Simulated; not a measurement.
# MgZn7O8 (Zn on 88 % of the Mg sites, one arrangement): which shell does photoemission see at 21.2 and 100 eV? (LDA, PAW set soft_1)

The valence band of MgZn7O8 (Zn on 88 % of the Mg sites, one arrangement) mixes several shells. Work out by hand which one leads the spectrum's area at each photon energy.

Filled states come from the projected DOS of the program (LDA, plane waves); cross sections σ and asymmetry parameters β are those of free atoms in a Dirac–Hartree–Slater calculation. A shell's area is states × σ × angular factor, which is 1 + β·P₂(cos θ) for linear light, with θ = 54.7° from the polarisation and P₂ = 0.001.

**At 21.2 eV** (states counted from 11.2 eV below the zero; other shells add 0.22 to the products' sum of 145):

| shell | filled states a cell | cross section (Mb an electron) | β | angular factor | product | share by hand (%) | share in the simulated spectrum (%) |
| --- | --- | --- | --- | --- | --- | --- | --- |
| Zn 3d | 69.46 | 0.394 | 0.01 | 1.00 | 27.4 | 19 | 19 |
| O 2p | 42.95 | 2.73 | 0.81 | 1.00 | 117 | 81 | 81 |

**At 100 eV** (states counted from 20.1 eV below the zero; other shells add 4.1 to the products' sum of 71):

```
shell  filled states a cell  cross section (Mb an electron)     β  angular factor  product  share by hand (%)  share in the simulated spectrum (%)
Zn 3d                 69.92                           0.781  0.57            1.00     54.7                 77                                   77
 O 2p                 43.01                           0.285  1.50            1.00     12.3                 17                                   17
```

O 2p leads at 21.2 eV and Zn 3d at 100 eV. Between the two energies σ of O 2p changes by a factor 0.10 and that of Zn 3d by 2.0, so their ratio moves 19-fold in favour of the second. The simulated spectrum uses the same rule on the energy-resolved DOS, so the two share columns agree within a few points.

Only crystals where the two columns agree within 4 points and the lead is clear are worked in this form. Free-atom cross sections ignore the solid's final states, no escape depth or background enters, and the count of states a shell hangs on the projection.

Measured cost of the runs behind these results (LDA, MgZn7O8, 16 atoms, k-mesh 6×6×6, cutoff 420 eV), all on 4 threads of Arm Neoverse V2, shared host:

| run | wall time |
| --- | --- |
| relaxation of atoms | 8.6 s |
| SCF, states at listed k-points and DOS | 14 s |

[Logs are printed without paths, hosts, clocks, repeated set-up lines and the standing remarks that a program may print on its own settings, such as how far it seeks lower states.]
